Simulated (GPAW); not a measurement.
# Polarising 1T-ZrSe2 monolayer with a field along the normal

The dipole of the cell at several fields, atoms fixed. What does the strongest field give, and what length does the slope stand for?

How it was computed: GPAW 26.7.0, plane waves (400 eV), PAW setups, PBE, 9×9 mesh, a dipole layer in the vacuum; geometry relaxed without an applied field with GPAW. The cell's area is 12.48 Å², and e/ε0 = 180.95 V Å.

The runs, one held back:

```
field (V/Å)  dipole (e Å)
       −0.2       −0.0721
       −0.1       −0.0360
      −0.05       −0.0180
       0.05        0.0180
        0.1        0.0360
        0.2        0.0721
        0.3             ?
```

Q: What is the dipole at 0.3 V/Å?

**Working.** A line through the 6 points has the slope α = 0.360 e Å per V/Å and the intercept p₀ = 0.0000 e Å (r.m.s. residual 2.8e−05). At 0.3 V/Å it gives p = 0.0000 + 0.360 × 0.3 = 0.1081 e Å; the run gives 0.1081 e Å, so the response stays linear to 0.0 % of the induced part. Dividing by ε0 and the area: α/(ε0 A) = 0.360 × 180.95 / 12.48 = 5.23 Å, against 3.16 Å between the outer nuclei.

Caveats: This is the electronic response alone; ions that move would add to it in polar layers. No run was spin-polarised, so magnetic states weren't tested.

Wall times in the study that this comes from, which may hold more runs than are used here (GPAW, PBE, ZrSe2, 3 atoms, k-mesh 9×9), all on 1 thread of Arm Neoverse V2, shared host:

| run | cutoff | runs | wall time |
| --- | --- | --- | --- |
| relaxation | 600 eV | 1 | 4.4 min |
| whole script | 400 eV | 8 | 19 to 63 s each |

[Logs are printed without paths, hosts, clocks, repeated set-up lines and the standing remarks that a program may print on its own settings, such as how far it seeks lower states.]
